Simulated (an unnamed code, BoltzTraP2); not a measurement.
## Band extrema and thermoelectric coefficients of LiCuBr2 (invented, alpha-NaFeO2 type)

Aim: where do the bands of LiCuBr2 (invented, alpha-NaFeO2 type) have their extrema, how heavy are electrons and holes, and what Seebeck coefficient follows?

Method: DFT PBEsol, scalar-relativistic, plane waves, PAW, in the unnamed code.

### 1. The structure

The structure is trigonal, space group R-3m (No. 166). Conventional cell: a = 3.854 Å, b = 3.854 Å, c = 18.879 Å, α = 90.00°, β = 90.00°, γ = 120.00°. Li has 6 Br at 2.73 Å nearest. Nearest to Cu lie 6 Br at 2.73 Å. Nearest to Br lie 3 Cu at 2.73 Å and 3 Li at 2.73 Å. Farther neighbours and most contacts between anions are not listed.

### 2. A first look on a coarse mesh

A coarse mesh with broad smearing shows cheaply whether there is a gap and how far the cell is from rest. The later settings follow from it.

input.yaml

```yaml
crystal:
  lattice:
    - [1.926866, 1.112477, 6.293118]
    - [-1.926866, 1.112477, 6.293118]
    - [0.0, -2.224953, 6.293118]
  atoms:
    - { symbol: Li, position: [1.0, 0.0, 0.0] }
    - { symbol: Cu, position: [0.5, 0.5, 0.5] }
    - { symbol: Br, position: [0.25, 0.25, 0.25] }
    - { symbol: Br, position: [0.75, 0.75, 0.75] }
kpoints:
  mp_grid: { grid: [6, 6, 6] }
hamiltonian:
  xc: pbesol
scf:
  occupations: { method: gaussian, width: 0.1 }
output:
  forces: true
  stress: true
  eigenvalues: true
```

On the command line:

```
> dft run input.yaml --threads 2 --pin off --max-ram 5120MiB --backend cpu --events-out ev --progress --plain --runs-dir out
```

Numbers of over 12 decimals in the logs are rounded to 6 here.

Output:

```text
basis.fft_grid_basis auto: the FFT boxes are laid along the combinations [[1, 0, -1], [0, 1, -1], [0, 0, 1]] of the cell's own vectors, 3.854, 3.854 and 6.675 Å long. The dense box has 27×27×45 points. Along the cell's own vectors, as sized, it would have 45×45×45, 2.78 times as many. Of the 12 symmetry operations that the crystal satisfies within crystal.symmetry.tolerance (time reversal apart; of a slab, those that [...]
Engine: dft, aarch64-unknown-linux-gnu
Pseudopotentials: kind: paw
Pseudopotential: Li, paw, valence charge 3, recommended cutoff 420 eV (normal), Li.paw
Pseudopotential: Cu, paw, valence charge 19, recommended cutoff 420 eV (normal), Cu.paw
Pseudopotential: Br, paw, valence charge 7, recommended cutoff 420 eV (normal), Br.paw
Functional definition: PBEsol
  exchange = pbesol_x
  correlation = pbesol_c
Crystal: 4 atoms, lattice volume = 80.939 Å³
Basis set: ecut = 420 eV, 1545 PW (Γ), FFT grids on a1−a3, a2−a3, a3, exchange–correlation on 54×54×90 points (8 copies of the dense FFT grid, shifted against one another)
Bands: 22, of which v1, the nominal top of the filled ones, is band 18 counted from 1 (17 counted from 0)
Symmetry: 12 space group operations
Space group: R-3m (ITA 166), of the structure as read, at distance tolerance 4.3e-5 Å
k-points: 32 of 216
Non-local potential: Li, projectors of the file, l = 0: 3, l = 1: 2, l = 2: 1
Non-local potential: Cu, projectors of the file, l = 0: 3, l = 1: 2, l = 2: 3, l = 3: 1
Non-local potential: Br, projectors of the file, l = 0: 2, l = 1: 2, l = 2: 2
PAW form: soft (Blöchl's): semilocal exchange-correlation on the pseudo side does not see the compensation charge
PAW frozen core: Cu, regenerated for the run's functional, and the local potential with it (the file was generated under x = pbe(κ = 0.804, μ = 0.219515), c = pbe(β = 0.066725))
PAW frozen core: Br, regenerated for the run's functional, and the local potential with it (the file was generated under x = pbe(κ = 0.804, μ = 0.219515), c = pbe(β = 0.066725))
PAW one-centre angular grid: Li, 110 points (default); XC on 64 Gauss nodes
PAW one-centre angular grid: Cu, 590 points (default); XC on 64 Gauss nodes
PAW one-centre angular grid: Br, 110 points (default); XC on 64 Gauss nodes
Initial density: superposition of atomic densities (neutral atoms: chi_scale 0, normalization atom), corrected by the library's trained network
Initial wavefunctions: pseudopotential atomic-orbital guess
Functional: x = pbesol(κ = 0.804, μ = 0.123457), c = pbesol(β = 0.046)
SCF iter   1: F=—  HF=-12267.801745 eV  |F-HF|=—  |Δ(HF+E_count)|=         —  Δρ=6.56e-3  dr2=2.66e-2  ethr=1.77e-3  ⟨swp⟩=6.0  Hψ=3109  notcnv=0
preconditioner: auto → Resta (q_TF=auto, 2.384 Å⁻¹)  ε∞=6.2  [insulator: Δε(μ)=1.357 eV  Ē_g=9.202 eV  σ=0.100 eV  W_gap=1.00  n_scr=22 (ndim 8)  ℏωp=21.0 eV  f_vac=0.000  D(μ)=0.00/eV (n_scr^D=0)  ε∞_Penn≈6.2]
SCF iter   2: F=—  HF=-12267.797208 eV  |F-HF|=—  |Δ(HF+E_count)|=   4.54e-3  Δρ=3.28e-3  dr2=1.16e-2  ethr=7.39e-5  ⟨swp⟩=2.1  Hψ=1555  notcnv=0
SCF iter   3: F=—  HF=-12267.794548 eV  |F-HF|=—  |Δ(HF+E_count)|=   2.66e-3  Δρ=2.35e-3  dr2=3.51e-3  ethr=3.22e-5  ⟨swp⟩=2.7  Hψ=1187  notcnv=0
SCF iter   4: F=—  HF=-12267.793833 eV  |F-HF|=—  |Δ(HF+E_count)|=   7.15e-4  Δρ=1.04e-3  dr2=6.93e-4  ethr=9.74e-6  ⟨swp⟩=2.0  Hψ=1042  notcnv=0
SCF iter   5: F=—  HF=-12267.793699 eV  |F-HF|=—  |Δ(HF+E_count)|=   1.34e-4  Δρ=2.12e-4  dr2=4.00e-5  ethr=1.92e-6  ⟨swp⟩=2.6  Hψ=1096  notcnv=0
SCF iter   6: F=—  HF=-12267.793699 eV  |F-HF|=—  |Δ(HF+E_count)|=   5.98e-8  Δρ=2.39e-5  dr2=6.12e-7  ethr=1.11e-7  ⟨swp⟩=2.0  Hψ=1069  notcnv=0
SCF iter   7: F=-12267.793699 eV  HF=-12267.793699 eV  |F-HF|=5.86e-9  |Δ(HF+E_count)|=   2.58e-7  Δρ=6.07e-6  dr2=2.87e-8  ethr=2.78e-10  ⟨swp⟩=7.1  Hψ=3538  notcnv=0
SCF 1 converged in 7 iterations: F = -12267.793699 eV  dr2 = 2.87e-8
  greatest PAW one-centre occupation: 1.000 electrons in one spin orbital (limit 2), on the Cu atom at site 1 (counted from 0), in its partial waves of l = 0
SCF converged after 7 iterations
Free energy (F): -12267.793699 eV
Harris-Foulkes:  -12267.793699 eV  (|F-HF|=5.86e-9)
Internal energy: -12267.793699 eV  (E = F + TS)
E sigma→0 (E₀):  -12267.793699 eV
Fermi energy:    6.826266 eV
--- Per-component energies (eV) ---
  E_band       = -611.398554
  E_kinetic    = 589.061596
  E_local      = -6911.625551  (includes V_loc(G=0)·N_el)
  E_nonlocal   = 522.254066
  E_hartree    = 3021.626017
  E_xc         = -619.382520
  E_vxc        = -332.563714  (∫ρ·V_xc dr)
  E_paw        = -6071.858986  (= ΣΔE_a)
  E_vpaw       = -521.789995  (= ΣTr[D̂ρ^β])
  E_aug_tail   = 0.000331  (compensation charges beyond the density's cutoff)
  E_ewald      = -2798.259395
  E_core_change = 0.390743  (= ΣΔE_core)
  E_smearing   = -0.000000  (= −TS)
  E_closure    = 0.000000  (closes the sum)
  Σ components = -12267.793699   (vs F -12267.793699, Δ=0.00e0)
--- Forces (eV/Å), atoms counted from 1 ---
  atom   1  Li     0.00000000     0.00000000     0.00000000
  atom   2  Cu    -0.00000000     0.00000000    -0.00000000
  atom   3  Br    -0.00000000    -0.00000001    -0.42062093
  atom   4  Br     0.00000000     0.00000001     0.42062093
  max |Σ_I F_I| component: 9.25e-18 eV/Å
--- Stress (GPa, compression-positive) ---
       -2.481390       0.000000       0.000000
        0.000000      -2.481390      -0.000000
        0.000000      -0.000000      -3.176454
  P = ⅓ Tr σ = -2.7131 GPa (-27.131 kbar)
--- Band table (eV; the first three rows and the last of 32) ---
  k-point 0: bands = [... 14 lower, 5.1716, 5.2289, 5.9460, 5.9460, 7.5205, 9.4159, 12.0829, 12.0829]
  k-point 1: bands = [... 14 lower, 5.2934, 5.3302, 5.7901, 5.8632, 8.5401, 10.3826, 11.7313, 12.7042]
  k-point 2: bands = [... 14 lower, 5.3591, 5.4172, 5.8080, 5.8138, 9.1026, 10.8121, 11.8411, 12.9032]
  k-point 31: bands = [... 14 lower, 5.1726, 5.2196, 5.9850, 5.9850, 8.9097, 9.8217, 12.8869, 13.3003]
```

Wall time 3.3 s (2 threads of Arm Neoverse N1, shared host); peak memory 0.36 GiB.

This step gave:

```yaml
free_energy: -12267.7937 eV
pressure: -2.713 GPa
energy_per_atom: -3066.9484 eV
volume_per_atom: 20.23 Å³
vbm_k: 0, -0.5, -0.5
cbm_k: 0, 0, 0
gap_on_the_ground_state_mesh: 1.396 eV
direct_gap_on_the_ground_state_mesh: 1.574 eV
```

Force by atom:

```csv
atom,x (eV/Å),y (eV/Å),z (eV/Å),size
Li1,0.000,0.000,0.000,0.000
Cu2,0.000,0.000,0.000,0.000
Br3,0.000,0.000,-0.421,0.421
Br4,0.000,0.000,0.421,0.421
```

The cell starts stretched (-2.7 GPa), and the mesh shows a gap of 1.40 eV.

### 3. Relaxing the structure

Band edges move by tens of meV for each per cent of volume, so cell and ions are relaxed before anything is read from the bands.

input.yaml, the sections that differ from step 2:

```yaml
kpoints:
  mp_grid: { grid: [9, 9, 9] }
scf:
  occupations: { method: gaussian, width: 0.02 }
relax:
  adjacent_minimum: "off"
  f_tol: 0.005
  max_steps: 80
  cell: { stress_tol: 0.05 }
# crystal, hamiltonian, output: as in step 2
```

Output:

```text
[...]
Crystal: 4 atoms, lattice volume = 80.939 Å³
Basis set: ecut = 420 eV, 1545 PW (Γ), FFT grids on a1−a3, a2−a3, a3, exchange–correlation on 54×54×90 points (8 copies of the dense FFT grid, shifted against one another)
Bands: 22, of which v1, the nominal top of the filled ones, is band 18 counted from 1 (17 counted from 0)
Symmetry: 12 space group operations
[...]
k-points: 85 of 729
[...]
SCF iter   1: F=—  HF=-12267.802589 eV  |F-HF|=—  |Δ(HF+E_count)|=         —  Δρ=6.56e-3  dr2=2.67e-2  ethr=1.77e-3  ⟨swp⟩=6.2  Hψ=8722  notcnv=0
[...]
SCF iter   7: F=-12267.794571 eV  HF=-12267.794571 eV  |F-HF|=5.42e-9  |Δ(HF+E_count)|=   2.59e-7  Δρ=6.33e-6  dr2=3.04e-8  ethr=2.78e-10  ⟨swp⟩=7.0  Hψ=9272  notcnv=0
SCF 1 converged in 7 iterations: F = -12267.794571 eV  dr2 = 3.04e-8
[...]
relax step   1: F+E_penalty+E_count = -12267.79457058 eV  Δ(F+E_penalty+E_count) = +0.000e0 eV  max|allowed force component| = 4.213e-1 eV/Å  Δτ_max = 0.0000 Å  P = -2.721 GPa  Ω = 80.939 Å³  (7 SCF iters, dr2 threshold 1.00e-7 eV, accepted)
Crystal: 4 atoms, lattice volume = 76.818 Å³
Basis set: ecut = 420 eV, 1491 PW (Γ), FFT grids on a1−a3, a2−a3, a3, exchange–correlation on 54×54×90 points (8 copies of the dense FFT grid, shifted against one another)
[...]
iter 1 solved again at ethr=3.99e-5 eV; its pass at ethr=3.10e-3 eV (dr2=1.44e-2 eV) is discarded
[...]
SCF iter   7: F=-12267.862097 eV  HF=-12267.862097 eV  |F-HF|=2.04e-8  |Δ(HF+E_count)|=   6.58e-8  Δρ=9.91e-6  dr2=6.33e-8  ethr=1.11e-9  ⟨swp⟩=4.9  Hψ=6955  notcnv=0
SCF 2 converged in 7 iterations: F = -12267.862097 eV  dr2 = 6.33e-8
relax step   2: F+E_penalty+E_count = -12267.86209724 eV  Δ(F+E_penalty+E_count) = -6.753e-2 eV  max|allowed force component| = 1.854e-1 eV/Å  Δτ_max = 0.0990 Å  P = +0.072 GPa  Ω = 76.818 Å³  energy of the carried Pulay correction = +9.274e-4 eV  (7 SCF iters, dr2 threshold 4.00e-7 eV, accepted)
Crystal: 4 atoms, lattice volume = 76.033 Å³
[...]
SCF iter   6: F=-12267.868623 eV  HF=-12267.868623 eV  |F-HF|=6.55e-8  |Δ(HF+E_count)|=   5.47e-7  Δρ=2.18e-5  dr2=2.84e-7  ethr=1.11e-9  ⟨swp⟩=3.8  Hψ=8404  notcnv=0
SCF 3 converged in 6 iterations: F = -12267.868623 eV  dr2 = 2.84e-7
relax step   3: F+E_penalty+E_count = -12267.86862253 eV  Δ(F+E_penalty+E_count) = -6.525e-3 eV  max|allowed force component| = 3.625e-2 eV/Å  Δτ_max = 0.0432 Å  P = +0.078 GPa  Ω = 76.033 Å³  energy of the carried Pulay correction = +1.109e-3 eV  (6 SCF iters, dr2 threshold 4.00e-7 eV, accepted)
[...]
relax step   4: F+E_penalty+E_count = -12267.86889077 eV  Δ(F+E_penalty+E_count) = -2.682e-4 eV  max|allowed force component| = 6.967e-4 eV/Å  Δτ_max = 0.0076 Å  P = -0.007 GPa  Ω = 76.294 Å³  energy of the carried Pulay correction = +1.049e-3 eV  (5 SCF iters, dr2 threshold 8.21e-8 eV, accepted)
[...]
SCF iter   7: F=-12267.867688 eV  HF=-12267.867688 eV  |F-HF|=3.64e-12  |Δ(HF+E_count)|=    0.00e0  Δρ=9.61e-8  dr2=9.38e-12  ethr=1.00e-12  ⟨swp⟩=4.4  Hψ=6515  notcnv=0
SCF 5 converged in 7 iterations: F = -12267.867688 eV  dr2 = 9.38e-12
relax step   5: F+E_penalty+E_count = -12267.86768828 eV  Δ(F+E_penalty+E_count) = +1.202e-3 eV  max|allowed force component| = 5.921e-4 eV/Å  Δτ_max = 0.0000 Å  P = +0.003 GPa  Ω = 76.294 Å³  stress off target by 1.82e-2 GPa  SCF on the basis re-selected at this cell (its energy is not comparable with the rows above)  (7 SCF iters)
basis re-selected at this cell: Δ(F+E_penalty+E_count) = +1.202e-3 eV, ΔP = +0.009 GPa vs the last step (what re-selecting the basis moved, of the pressure what is left beyond the Pulay correction that the steps carried, after the strain that the cell walked since its last selection, with what the two solves' SCF thresholds leave and, on support functions, any second-order correction that the steps lacked; it is no m [...]
SCF converged after 7 iterations
Free energy (F): -12267.867688 eV
[...]
Internal energy: -12267.867688 eV  (E = F + TS)
E sigma→0 (E₀):  -12267.867688 eV
Fermi energy:    7.709598 eV
[...]
--- Forces (eV/Å), atoms counted from 1 ---
  atom   1  Li     0.00000000     0.00000000    -0.00000000
  atom   2  Cu     0.00000000     0.00000000     0.00000000
  atom   3  Br     0.00000000    -0.00000000    -0.00059211
  atom   4  Br     0.00000000     0.00000000     0.00059211
  max |Σ_I F_I| component: 1.08e-19 eV/Å
--- Stress (GPa, compression-positive) ---
        0.012969       0.000000       0.000000
        0.000000       0.012969      -0.000000
        0.000000      -0.000000      -0.018210
  P = ⅓ Tr σ = 0.0026 GPa (0.026 kbar)
--- Band table (eV; the first three rows and the last of 85) ---
  k-point 0: bands = [... 14 lower, 5.7145, 5.8405, 6.7499, 6.7499, 8.5579, 10.0462, 12.6713, 12.6713]
  k-point 1: bands = [... 14 lower, 5.8070, 5.9051, 6.5730, 6.6885, 9.1335, 10.6344, 12.4374, 12.9993]
  k-point 2: bands = [... 14 lower, 5.9207, 5.9853, 6.4874, 6.5905, 10.0703, 11.2159, 12.8048, 13.7991]
  k-point 84: bands = [... 14 lower, 5.7973, 5.9569, 6.5746, 6.7735, 10.2989, 11.1519, 12.8967, 13.7047]
--- Relaxed structure (4 steps of the walk, 4 accepted, 1 SCFs on fresh bases) ---
  F+E_penalty+E_count = -12267.86768828 eV   max|allowed force component| = 5.921e-4 eV/Å   (the final SCF, on the basis selected at the relaxed cell)
  cell:  # Å, volume = 76.2940 Å³
    - [1.900831, 1.097445, 6.095550]
    - [-1.900831, 1.097445, 6.095550]
    - [-1.0458235947311741e-17, -2.194890, 6.095550]
  atoms:
    - { symbol: Li, position: [1.0, 0.0, 5.551115123125783e-17] }
    - { symbol: Cu, position: [0.500000, 0.5, 0.5] }
    - { symbol: Br, position: [0.246639, 0.246639, 0.246639] }
    - { symbol: Br, position: [0.753361, 0.753361, 0.753361] }
```

It took 40 s on 2 threads; peak memory 0.45 GiB; 78 s of CPU time.

Relaxation path:

```csv
step,energy less that of the first step (eV),largest force component (eV/Å),pressure (GPa),volume (Å³)
1,0.0000,0.4213,-2.72,80.94
2,-0.0675,0.1854,0.07,76.82
3,-0.0741,0.0363,0.08,76.03
4,-0.0743,0.0007,-0.01,76.29
5*,-0.0731,0.0006,0.00,76.29
```

Relaxation steps marked * repeat the geometry before them on a plane-wave basis chosen anew for their cell, so energy and pressure can jump there.

The run keeps the 12 symmetry operations that it works with, so distortions that break them were not tested.

```csv
"conventional cell, symmetrised",before,after,change
a (Å),3.854,3.802,-1.4 %
b (Å),3.854,3.802,-1.4 %
c (Å),18.879,18.287,-3.1 %
volume (Å³/atom),20.23,19.07,-5.7 %
```

The atoms that moved most (Å, as changes of fractional coordinates times the final cell):

```csv
atom,dx,dy,dz,length
Br3,0.000,0.000,-0.061,0.061
Br4,0.000,0.000,0.061,0.061
```

Numbers from this step:

```
free energy                         : -12267.8677 eV
pressure                            : 0.002576 GPa
energy per atom                     : -3066.9669 eV
volume per atom                     : 19.07 Å³
VBM k                               : 0, 0.4444, 0.4444
gap on the ground-state mesh        : 1.697 eV
direct gap on the ground-state mesh : 1.808 eV
```

The relaxation ends with a largest force component of 5.9e-4 eV/Å and a pressure of 0.00 GPa.

### 4. Tighter thresholds

The runs that follow take small differences, which need a base closer to rest than an ordinary relaxation gives.

input.yaml

```yaml
crystal:
  lattice:
    - [1.9008310394, 1.0974454737, 6.0955497282]
    - [-1.9008310394, 1.0974454737, 6.0955497282]
    - [0.0, -2.1948904631, 6.0955498154]
  atoms:
    - { symbol: Li, position: [1.0, 0.0, 0.0] }
    - { symbol: Cu, position: [0.5, 0.5, 0.5] }
    - { symbol: Br, position: [0.2466387649, 0.2466387649, 0.2466387649] }
    - { symbol: Br, position: [0.7533612351, 0.7533612351, 0.7533612351] }
kpoints:
  mp_grid: { grid: [9, 9, 9] }
hamiltonian:
  xc: pbesol
scf:
  occupations: { method: fixed }
output:
  forces: true
  stress: true
  eigenvalues: true
relax:
  adjacent_minimum: "off"
  f_tol: 0.001
  max_steps: 60
  cell: { stress_tol: 0.01 }
```

Output:

```text
[...]
Crystal: 4 atoms, lattice volume = 76.294 Å³
Basis set: ecut = 420 eV, 1491 PW (Γ), FFT grids on a1−a3, a2−a3, a3, exchange–correlation on 54×54×90 points (8 copies of the dense FFT grid, shifted against one another)
Bands: 22, of which v1, the nominal top of the filled ones, is band 18 counted from 1 (17 counted from 0)
Symmetry: 12 space group operations
[...]
--- Relaxed structure (2 steps of the walk, 2 accepted, 1 SCFs on fresh bases) ---
[...]
cell:  # Å, volume = 76.2988 Å³
    - [1.901272, 1.097700, 6.093102]
    - [-1.901272, 1.097700, 6.093102]
    - [0, -2.195400, 6.093102]
  atoms:
    - { symbol: Li, position: [1.0, 1.1102230246251565e-16, 0.0] }
    - { symbol: Cu, position: [0.500000, 0.500000, 0.500000] }
    - { symbol: Br, position: [0.246631, 0.246631, 0.246631] }
    - { symbol: Br, position: [0.753369, 0.753369, 0.753369] }
[key lines of the parts left out:]
SCF converged after 7 iterations
Free energy (F): -12267.867691 eV
Fermi energy:    6.859616 eV
P = ⅓ Tr σ = 0.0004 GPa (0.004 kbar)
```

Elapsed: 23 s, on 2 threads; peak memory 0.44 GiB.

Little changed from the start: no atom moved by 0.005 Å and no cell edge by 0.1 %.

This step gave:

```yaml
pressure: 4.05e-4 GPa
```

(Part 1 of 3 ends here.)

[Launcher and loader lines and one remark on files are left out of these logs.]

[Logs are printed without paths, hosts, clocks, repeated set-up lines and the standing remarks that a program may print on its own settings, such as how far it seeks lower states.]

[Hosts, paths, dates, database ids (printed as entryN), source tags and the programs' standing remarks are cut or masked in the printed files.]
